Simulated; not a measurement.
Consider TiO2 (1T sheet).

The cell holds 3 atoms: 1 Ti and 2 O. Its edges and angles: a = 2.958 Å, b = 2.958 Å, c = 28.557 Å, α = 90.0°, β = 90.0°, γ = 120.0°. Vacuum lies along c.

```
Ti O
1.0
     0.00000    2.09138    2.09138
     2.09138   -2.09138    0.00000
    16.48761   16.48761  -16.48761
Ti O
1 2
Direct
  0.00000 0.00000 0.32179
  0.33333 0.66667 0.35542
  0.66667 0.33333 0.28815
```

The structure was relaxed with PBEsol. The structure was generated from a model, not taken from a measurement. The runs that relaxed it are not among those shown. The program's search for lower electronic states was switched off, so nothing shows that the state found is the lowest. PAW set soft_2, made with PBE.

A constrained-RPA run (non-magnetic PBEsol; Ti d, bands c1 to c5, 6×6×1 mesh, medium accuracy) builds 5 functions on bands 4.4 eV wide, with 0.0 electrons in the window. The bare on-site interaction is 15.9 eV and the bare J 0.52 eV.

**Question.** Estimate U, U′ and J.

On the Ti d shell, U = 4.50 eV (28 % of the bare value), U′ = 3.68 eV, J = 0.39 eV.

The parent state is non-magnetic and the interaction static (zero frequency); U depends on the window and the orbitals, so it belongs to this model alone.

Measured cost: 76 s on 4 threads of Arm Neoverse V1, shared host (SCF and constrained RPA, PBEsol, TiO2, 3 atoms, k-mesh 12×12×1, cutoff 420 eV, screening k-mesh 6×6×1).

[Paths, hosts, dates, memory and timing lines, banners, echoed tables and standing remarks are left out of the program output.]

[Logs are printed without paths, hosts, clocks, repeated set-up lines and the standing remarks that a program may print on its own settings, such as how far it seeks lower states.]

[Runs of the session that timed out or met a known fault of the program may be left out.]

[Hosts, paths, dates, database ids (printed as entryN), source tags and the programs' standing remarks are cut or masked in the printed files.]
